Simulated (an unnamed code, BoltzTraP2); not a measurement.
# Band extrema and thermoelectric coefficients of TlCuI2 (invented, started as CuAu-ordered zincblende), part 2 of 4

How do electrons and holes move in TlCuI2 (invented, started as CuAu-ordered zincblende)? Find the band edges, their curvature and the transport coefficients against doping.

unnamed code; DFT PBE, scalar-relativistic, plane waves, PAW.

So far, gap on the ground-state mesh (eV): step 2 (a first look on a coarse mesh) 0.156; step 3 (relaxing cell and atoms) 0.949.

## Step 4: Relaxation

Gaps and masses hang on the geometry, which is therefore relaxed at this level first.

The input, input.yaml:

```yaml
crystal:
  lattice:
    - [4.5415072042, 0.0, 0.0]
    - [0.0, 4.5415072042, 0.0]
    - [0.0, 0.0, 7.8884923333]
  atoms:
    - { symbol: Cu, position: [0.0, 0.0, 0.0] }
    - { symbol: Tl, position: [0.5, 0.5, 0.5] }
    - { symbol: I, position: [0.0, 0.5, 0.177828047] }
    - { symbol: I, position: [0.5, 0.0, 0.822171953] }
kpoints:
  mp_grid: { grid: [6, 6, 4] }
hamiltonian:
  xc: pbe
scf:
  occupations: { method: gaussian, width: 0.02 }
output:
  forces: true
  stress: true
  eigenvalues: true
  write_density: true
  write_potential: true
  elf: true
  volumetric_format: npy
relax:
  adjacent_minimum: "off"
  f_tol: 0.005
  max_steps: 80
  cell: { stress_tol: 0.05 }
```

Command:

```
> dft run input.yaml --threads 2 --pin off --max-ram 5120MiB --backend cpu --events-out ev --progress --plain --runs-dir out
```

Numbers of over 12 decimals in the logs are rounded to 6 here.

The program printed:

```text
[...]
Crystal: 4 atoms, lattice volume = 162.702 Å³
Basis set: ecut = 420 eV, 3179 PW (Γ), exchange–correlation on 64×64×108 points (8 copies of the dense FFT grid, shifted against one another)
Bands: 40, of which v1, the nominal top of the filled ones, is band 33 counted from 1 (32 counted from 0)
Symmetry: 8 space group operations
[...]
k-points: 30 of 144 (time reversal used)
[...]
SCF iter   1: F=—  HF=-33096.438729 eV  |F-HF|=—  |Δ(HF+E_count)|=         —  Δρ=1.20e-3  dr2=1.93e-3  ethr=1.77e-3  ⟨swp⟩=8.3  Hψ=5328  notcnv=0  defer=3
[...]
SCF iter   8: F=-33096.440602 eV  HF=-33096.440602 eV  |F-HF|=1.35e-8  |Δ(HF+E_count)|=   1.23e-7  Δρ=3.14e-6  dr2=1.55e-8  ethr=1.52e-10  ⟨swp⟩=15.3  Hψ=9634  notcnv=0
SCF 1 converged in 8 iterations: F = -33096.440602 eV  dr2 = 1.55e-8
[...]
relax step   1: F+E_penalty+E_count = -33096.44060209 eV  Δ(F+E_penalty+E_count) = +0.000e0 eV  max|allowed force component| = 3.188e-2 eV/Å  Δτ_max = 0.0000 Å  P = -0.087 GPa  Ω = 162.702 Å³  (8 SCF iters, dr2 threshold 1.00e-7 eV, accepted)
Crystal: 4 atoms, lattice volume = 162.288 Å³
[...]
SCF iter   6: F=-33096.441044 eV  HF=-33096.441044 eV  |F-HF|=1.12e-8  |Δ(HF+E_count)|=   1.20e-7  Δρ=3.83e-6  dr2=2.57e-8  ethr=9.62e-11  ⟨swp⟩=8.9  Hψ=8858  notcnv=0
SCF 2 converged in 6 iterations: F = -33096.441044 eV  dr2 = 2.57e-8
relax step   2: F+E_penalty+E_count = -33096.44104353 eV  Δ(F+E_penalty+E_count) = -4.414e-4 eV  max|allowed force component| = 4.850e-3 eV/Å  Δτ_max = 0.0076 Å  P = -0.009 GPa  Ω = 162.288 Å³  energy of the carried Pulay correction = +6.916e-5 eV  (6 SCF iters, dr2 threshold 6.35e-8 eV, accepted)
[...]
SCF iter   1: F=—  HF=-33096.440972 eV  |F-HF|=—  |Δ(HF+E_count)|=         —  Δρ=5.56e-6  dr2=3.66e-8  ethr=2.73e-7  ⟨swp⟩=3.5  Hψ=8588  notcnv=0
eigensolver tolerance schedule: the retry pair's looser diagonalisation over-reported the residual by 4929.06 of it (diagonalisation noise at 0.77 of the residual, at the tolerance the schedule requests for it); recorded, not acted on — ethr = c·dr2/N_el stays at c = 1.0e-1
[...]
SCF iter   2: F=—  HF=-33096.440977 eV  |F-HF|=—  |Δ(HF+E_count)|=   4.72e-6  Δρ=2.95e-6  dr2=1.26e-8  ethr=5.55e-11  ⟨swp⟩=3.1  Hψ=2940  notcnv=0
[...]
SCF iter   7: F=-33096.440977 eV  HF=-33096.440977 eV  |F-HF|=1.46e-11  |Δ(HF+E_count)|=  1.02e-10  Δρ=5.61e-8  dr2=4.35e-12  ethr=1.00e-12  ⟨swp⟩=7.1  Hψ=5770  notcnv=0
SCF 3 converged in 7 iterations: F = -33096.440977 eV  dr2 = 4.35e-12
relax step   3: F+E_penalty+E_count = -33096.44097677 eV  Δ(F+E_penalty+E_count) = +6.676e-5 eV  max|allowed force component| = 4.875e-3 eV/Å  Δτ_max = 0.0000 Å  P = -0.009 GPa  Ω = 162.288 Å³  stress off target by 2.96e-2 GPa  SCF on the basis re-selected at this cell (its energy is not comparable with the rows above)  (7 SCF iters)
[...]
SCF converged after 7 iterations
Free energy (F): -33096.440977 eV
[...]
Internal energy: -33096.440977 eV  (E = F + TS)
E sigma→0 (E₀):  -33096.440977 eV
Fermi energy:    5.640173 eV
[...]
--- Forces (eV/Å), atoms counted from 1 ---
  atom   1  Cu     0.00000000     0.00000000    -0.00000000
  atom   2  Tl    -0.00000000     0.00000000     0.00000000
  atom   3  I      0.00000000     0.00000000     0.00487545
  atom   4  I      0.00000000     0.00000000    -0.00487545
  max |Σ_I F_I| component: 1.36e-16 eV/Å
--- Stress (GPa, compression-positive) ---
        0.001233       0.000000       0.000000
        0.000000       0.001233       0.000000
        0.000000       0.000000      -0.029580
  P = ⅓ Tr σ = -0.0090 GPa (-0.090 kbar)
--- Band table (eV; the first three rows and the last of 30) ---
  k-point 0: bands = [... 29 lower, 3.9294, 4.6374, 4.8844, 4.8844, 7.6841, 8.0014, 8.4842, 8.4842, ... 3 higher]
  k-point 1: bands = [... 29 lower, 3.8891, 4.8317, 4.8317, 4.8723, 7.3340, 8.1480, 8.6487, 8.6487, ... 3 higher]
  k-point 2: bands = [... 29 lower, 3.8568, 4.7804, 4.7804, 5.1653, 6.9391, 8.3214, 8.5591, 8.8319, ... 3 higher]
  k-point 29: bands = [... 29 lower, 3.7874, 3.8662, 4.0684, 4.0744, 7.1258, 7.1258, 8.6111, 9.3664, ... 3 higher]
--- Relaxed structure (2 steps of the walk, 2 accepted, 1 SCFs on fresh bases) ---
[...]
cell:  # Å, volume = 162.2884 Å³
    - [4.540396, 0.0, 0]
    - [0.0, 4.540396, 0.0]
    - [0, 0.0, 7.872273]
  atoms:
    - { symbol: Cu, position: [0, 0.0, 0] }
    - { symbol: Tl, position: [0.500000, 0.500000, 0.5] }
    - { symbol: I, position: [0, 0.500000, 0.176870] }
    - { symbol: I, position: [0.500000, 0.0, 0.823130] }
```

Wall time 27 s (2 threads of Arm Neoverse V2, shared host); peak memory 0.5 GiB; 53 s of CPU time.

Step by step:

| step | energy less that of the first step (eV) | largest force component (eV/Å) | pressure (GPa) | volume (Å³) |
| --- | --- | --- | --- | --- |
| 1 | 0.0000 | 0.0319 | -0.09 | 162.70 |
| 2 | -0.0004 | 0.0049 | -0.01 | 162.29 |
| 3* | -0.0004 | 0.0049 | -0.01 | 162.29 |

Relaxation steps marked * repeat the geometry before them on a plane-wave basis chosen anew for their cell, so energy and pressure can jump there.

Forces are held to the 8 operations that the run works with; a distortion that breaks them can't arise in this run.

| conventional cell, symmetrised | before | after | change |
| --- | --- | --- | --- |
| a (Å) | 4.542 | 4.540 | -0.0 % |
| b (Å) | 4.542 | 4.540 | -0.0 % |
| c (Å) | 7.888 | 7.872 | -0.2 % |
| volume (Å³/atom) | 40.68 | 40.57 | -0.3 % |

The relaxed structure:

```cif
data_structure
_symmetry_space_group_name_H-M 'P 1'
_symmetry_Int_Tables_number 1
_cell_length_a 4.5404
_cell_length_b 4.5404
_cell_length_c 7.8723
_cell_angle_alpha 90.000
_cell_angle_beta 90.000
_cell_angle_gamma 90.000
_cell_volume 162.29
loop_
_atom_site_label
_atom_site_type_symbol
_atom_site_fract_x
_atom_site_fract_y
_atom_site_fract_z
_atom_site_occupancy
Cu1 Cu 0.00000 0.00000 0.00000 1
Tl2 Tl 0.50000 0.50000 0.50000 1
I3 I 0.00000 0.50000 0.17687 1
I4 I 0.50000 0.00000 0.82313 1
```

Numbers from this step:

- free energy: -33096.4410 eV
- pressure: -0.009038 GPa
- energy per atom: -8274.1102 eV
- volume per atom: 40.57 Å³
- gap on the ground-state mesh: 0.9501 eV
- direct gap on the ground-state mesh: 1.520 eV

Valence density in the ac plane at fractional y = 0.000, with atoms of Cu and I within 0.2 Å of it. It is the smooth field of the valence electrons, not physical close to the nuclei.

Ten steps, logarithmic in the rise over the least value, from '_' (0 e/Å³) to '@' (54 e/Å³), each cell a mean:
```
%%**--..__..........__..==##
++--........::::::......::==
....__....--++++==::..____..
______..::==####**--..______
______..::==**##**--..______
________..::++++==::..______
________....::::....________
____________......__________
____________________________
____________________________
____________________________
____________________________
____________________________
____________________________
____________________________
____________________________
____________________________
____________________________
____________________________
____________________________
____________________________
--::..__________________..::
##++::________________..--**
@@##--..______________..++%%
```
Columns run along a (4.5 Å), rows up along c (7.9 Å). Atoms in or near the plane, at fractional coordinates: Cu at (0.00, 0.00), I at (0.50, 0.82).

ELF in the ac plane at fractional y = 0.000, with atoms of Cu and I within 0.2 Å of it. It is the smooth field of the valence electrons, not physical close to the nuclei.

Ten even steps from '0' (0.00) to '9' (0.86), each cell a mean:
```
74225777773126
32137766776212
11267643577411
11477524267631
12577523367731
01577644577731
01478777778620
00257888887410
00135677764210
00012233321000
00000011100000
00000000000000
00000000000000
00000000000000
00000000000000
00000000000000
00000000000000
00000000000000
10000000000000
11100000000111
11110000001111
22111100011122
53211233221124
96212566642137
```
Columns run along a (4.5 Å), rows up along c (7.9 Å). Atoms in or near the plane, at fractional coordinates: Cu at (0.00, 0.00), I at (0.50, 0.82).

Electrostatic potential energy in the ac plane at fractional y = 0.000, with atoms of Cu and I within 0.2 Å of it. With pseudopotentials it is smooth inside the atoms' cores, unlike the true potential.

Ten even steps from '0' (-35 eV) to '9' (10 eV), each cell a mean:
```
00388877788710
13687544568852
67886478647887
99985699856899
99985699856899
99986467547999
99998644578999
99999877889999
99999999999999
99999999999999
99999999999999
99999999999999
99999999999999
99999999999999
99999999999999
99999999999999
99999999999999
99999999999999
99999999999999
99999999999999
88999999999998
25799999999864
00589999999730
00289999999610
```
Columns run along a (4.5 Å; values clipped at the 3rd and 97th percentile), rows up along c (7.9 Å). Atoms in or near the plane, at fractional coordinates: Cu at (0.00, 0.00), I at (0.50, 0.82).

## Step 5: Tight relaxation

The runs that follow take small differences, which need a base closer to rest than an ordinary relaxation gives.

The input, input.yaml:

```yaml
crystal:
  lattice:
    - [4.5403956348, 0.0, 0.0]
    - [0.0, 4.5403956348, 0.0]
    - [0.0, 0.0, 7.8722726785]
  atoms:
    - { symbol: Cu, position: [0.0, 0.0, 0.0] }
    - { symbol: Tl, position: [0.5, 0.5, 0.5] }
    - { symbol: I, position: [0.0, 0.5, 0.1768695225] }
    - { symbol: I, position: [0.5, 0.0, 0.8231304775] }
kpoints:
  mp_grid: { grid: [6, 6, 4] }
hamiltonian:
  xc: pbe
scf:
  occupations: { method: fixed }
output:
  forces: true
  stress: true
  eigenvalues: true
relax:
  adjacent_minimum: "off"
  f_tol: 0.001
  max_steps: 60
  cell: { stress_tol: 0.01 }
```

The program printed:

```text
[...]
Crystal: 4 atoms, lattice volume = 162.288 Å³
Basis set: ecut = 420 eV, 3179 PW (Γ), exchange–correlation on 64×64×108 points (8 copies of the dense FFT grid, shifted against one another)
Bands: 40, of which v1, the nominal top of the filled ones, is band 33 counted from 1 (32 counted from 0)
Symmetry: 8 space group operations
[...]
--- Relaxed structure (3 steps of the walk, 3 accepted, 1 SCFs on fresh bases) ---
[...]
cell:  # Å, volume = 162.2242 Å³
    - [4.542224, 0.0, 0]
    - [0.0, 4.542224, 0.0]
    - [0, 0.0, 7.862820]
  atoms:
    - { symbol: Cu, position: [0, 0.0, 0.0] }
    - { symbol: Tl, position: [0.500000, 0.500000, 0.5] }
    - { symbol: I, position: [0, 0.500000, 0.176978] }
    - { symbol: I, position: [0.500000, 0.0, 0.823022] }
[key lines of the parts left out:]
SCF converged after 9 iterations
Free energy (F): -33096.441002 eV
Fermi energy:    5.168872 eV
P = ⅓ Tr σ = 0.0029 GPa (0.029 kbar)
```

Elapsed: 34 s, on 2 threads; peak memory 0.49 GiB; 67 s of CPU time.

Step by step:

| step | energy less that of the first step (eV) | largest force component (eV/Å) | pressure (GPa) | volume (Å³) |
| --- | --- | --- | --- | --- |
| 1 | 0.0000 | 0.0049 | -0.01 | 162.29 |
| 2 | 0.0000 | 0.0009 | 0.00 | 162.25 |
| 3 | 0.0000 | 0.0007 | 0.00 | 162.22 |
| 4* | 0.0000 | 0.0007 | 0.00 | 162.22 |

Relaxation steps marked * repeat the geometry before them on a plane-wave basis chosen anew for their cell, so energy and pressure can jump there.

The run keeps the 8 symmetry operations that it works with, so distortions that break them were not tested.

| conventional cell, symmetrised | before | after | change |
| --- | --- | --- | --- |
| a (Å) | 4.540 | 4.542 | +0.0 % |
| b (Å) | 4.540 | 4.542 | +0.0 % |
| c (Å) | 7.872 | 7.863 | -0.1 % |
| volume (Å³/atom) | 40.57 | 40.56 | -0.0 % |

Final coordinates:

```cif
data_structure
_symmetry_space_group_name_H-M 'P 1'
_symmetry_Int_Tables_number 1
_cell_length_a 4.5422
_cell_length_b 4.5422
_cell_length_c 7.8628
_cell_angle_alpha 90.000
_cell_angle_beta 90.000
_cell_angle_gamma 90.000
_cell_volume 162.22
loop_
_atom_site_label
_atom_site_type_symbol
_atom_site_fract_x
_atom_site_fract_y
_atom_site_fract_z
_atom_site_occupancy
Cu1 Cu 0.00000 0.00000 0.00000 1
Tl2 Tl 0.50000 0.50000 0.50000 1
I3 I 0.00000 0.50000 0.17698 1
I4 I 0.50000 0.00000 0.82302 1
```

This step gave:

```
pressure                            : 0.002906 GPa
energy per atom                     : -8274.1103 eV
volume per atom                     : 40.56 Å³
gap on the ground-state mesh        : 0.9566 eV
direct gap on the ground-state mesh : 1.529 eV
```

The cell shrank by 0.0 % in volume.

## Step 6: Band mesh and path

Transport needs the bands over the whole zone. They are solved at fixed density on 14×14×8 points, with empty bands.

The input, input.yaml:

```yaml
crystal:
  lattice:
    - [4.5422244823, 0.0, 0.0]
    - [0.0, 4.5422244823, 0.0]
    - [0.0, 0.0, 7.8628202676]
  atoms:
    - { symbol: Cu, position: [0.0, 0.0, 0.0] }
    - { symbol: Tl, position: [0.5, 0.5, 0.5] }
    - { symbol: I, position: [0.0, 0.5, 0.1769777429] }
    - { symbol: I, position: [0.5, 0.0, 0.8230222571] }
kpoints:
  mp_grid: { grid: [6, 6, 4] }
  band_path:
    path:
      - [[0.0, 0.0, 0.0], [0.0, 0.5, 0.0], [0.5, 0.5, 0.0], [0.0, 0.0, 0.0], [0.0, 0.0, 0.5], [0.0, 0.5, 0.5], [0.5, 0.5, 0.5], [0.0, 0.0, 0.5]]
      - [[0.0, 0.5, 0.0], [0.0, 0.5, 0.5]]
      - [[0.5, 0.5, 0.0], [0.5, 0.5, 0.5]]
    npoints: 8
hamiltonian:
  xc: pbe
scf:
  occupations: { method: gaussian, width: 0.01 }
  n_extra_bands: 10
output:
  eigenvalues: true
  boltztrap: { nscf_kmesh: [14, 14, 8] }
checkpoint:
  read: start.run
  write: ck
  compress: false
  write_wavefunctions: false
  write_every: 100000
```

The program printed:

```text
Warning: checkpoint.read: basis.xc_grid differs: saved 2, current 1 (points along each axis for each point of the dense box; where the key is left out runs that use forces, runs that use the stress, dielectric runs by a finite field, finite-displacement phonons, runs of phonons.displacement_patterns under a GGA or a meta-GGA, phonons by method: dfpt, dielectric runs by the response, runs on support functions, runs on [...]
[...]
Crystal: 4 atoms, lattice volume = 162.224 Å³
Basis set: ecut = 420 eV, 3179 PW (Γ)
Bands: 43, of which v1, the nominal top of the filled ones, is band 33 counted from 1 (32 counted from 0)
Symmetry: 8 space group operations
[...]
k-points: 30 of 144 (time reversal used)
[...]
SCF iter   3: F=-33096.441038 eV  HF=-33096.441038 eV  |F-HF|=2.40e-10  |Δ(HF+E_count)|=  7.79e-10  Δρ=7.25e-7  dr2=4.54e-10  ethr=3.10e-12  ⟨swp⟩=1.0  Hψ=3684  notcnv=0
SCF 1 converged in 3 iterations: F = -33096.441038 eV  dr2 = 4.54e-10
[...]
NSCF: frozen V_eff on 75 k-points
[...]
SCF converged after 3 iterations
Free energy (F): -33096.441038 eV
[...]
Internal energy: -33096.441038 eV  (E = F + TS)
E sigma→0 (E₀):  -33096.441038 eV
Fermi energy:    5.647176 eV
[...]
--- Band table (eV; the first three rows and the last of 30) ---
  k-point 0: bands = [... 29 lower, 3.9325, 4.6407, 4.8853, 4.8853, 7.6825, 8.0027, 8.4881, 8.4881, ... 6 higher]
  k-point 1: bands = [... 29 lower, 3.8921, 4.8323, 4.8323, 4.8758, 7.3369, 8.1470, 8.6534, 8.6534, ... 6 higher]
  k-point 2: bands = [... 29 lower, 3.8597, 4.7808, 4.7808, 5.1689, 6.9438, 8.3189, 8.5606, 8.8376, ... 6 higher]
  k-point 29: bands = [... 29 lower, 3.7897, 3.8756, 4.0707, 4.0775, 7.1382, 7.1382, 8.6218, 9.3719, ... 6 higher]
```

Wall time 58 s (2 threads); peak memory 0.81 GiB.

Numbers from this step:

| Quantity | Value |
| --- | --- |
| gap on the ground-state mesh | 0.9567 eV |

Electronic bands along the path, in eV, zero at the Fermi level of the run; v1 is the highest filled band, c1 the lowest empty one:

| point | v4 | v3 | v2 | v1 | c1 | c2 | c3 | c4 |
| --- | --- | --- | --- | --- | --- | --- | --- | --- |
| Γ | -1.72 | -1.01 | -0.76 | -0.76 | 2.04 | 2.36 | 2.84 | 2.84 |
| halfway | -1.70 | -1.15 | -1.01 | -0.85 | 1.50 | 2.32 | 3.06 | 3.10 |
| X | -1.40 | -1.39 | -1.20 | -1.05 | 1.39 | 2.38 | 2.46 | 3.45 |
| halfway | -1.74 | -1.54 | -1.44 | -1.18 | 1.12 | 1.89 | 3.23 | 3.39 |
| M | -1.84 | -1.84 | -1.55 | -1.25 | 0.97 | 0.97 | 2.90 | 3.78 |
| halfway | -1.69 | -1.43 | -1.25 | -0.96 | 1.44 | 2.01 | 3.25 | 3.52 |
| Γ | -1.72 | -1.01 | -0.76 | -0.76 | 2.04 | 2.36 | 2.84 | 2.84 |
| halfway | -1.75 | -0.81 | -0.81 | -0.77 | 1.69 | 2.50 | 3.01 | 3.01 |
| Z | -1.79 | -0.87 | -0.87 | -0.48 | 1.30 | 2.67 | 2.91 | 3.19 |
| halfway | -1.69 | -1.36 | -0.92 | -0.74 | 1.34 | 2.31 | 3.13 | 3.26 |
| R | -1.58 | -1.41 | -1.10 | -1.05 | 0.48 | 2.94 | 3.18 | 3.33 |
| halfway | -1.62 | -1.57 | -1.54 | -1.31 | 1.01 | 2.00 | 3.46 | 3.90 |
| A | -1.86 | -1.77 | -1.58 | -1.57 | 1.49 | 1.49 | 2.98 | 3.73 |
| halfway | -1.72 | -1.48 | -1.32 | -0.97 | 1.64 | 1.95 | 2.94 | 4.14 |
| Z | -1.79 | -0.87 | -0.87 | -0.48 | 1.30 | 2.67 | 2.91 | 3.19 |
| jump to X | -1.40 | -1.39 | -1.20 | -1.05 | 1.39 | 2.38 | 2.46 | 3.45 |
| halfway | -1.42 | -1.40 | -1.27 | -1.05 | 0.89 | 2.73 | 2.81 | 3.39 |
| R | -1.58 | -1.41 | -1.10 | -1.05 | 0.48 | 2.94 | 3.18 | 3.33 |
| jump to M | -1.84 | -1.84 | -1.55 | -1.25 | 0.97 | 0.97 | 2.90 | 3.78 |
| halfway | -1.85 | -1.85 | -1.56 | -1.33 | 1.20 | 1.20 | 3.19 | 3.35 |
| A | -1.86 | -1.77 | -1.58 | -1.57 | 1.49 | 1.49 | 2.98 | 3.73 |

On this path the gap is indirect, 0.96 eV, with the valence top at Z and the conduction bottom at R. The least direct gap is 1.53 eV.

(Part 2 of 4 ends here.)

[Launcher and loader lines and one remark on files are left out of these logs.]

[Logs are printed without paths, hosts, clocks, repeated set-up lines and the standing remarks that a program may print on its own settings, such as how far it seeks lower states.]

[Hosts, paths, dates, database ids (printed as entryN), source tags and the programs' standing remarks are cut or masked in the printed files.]
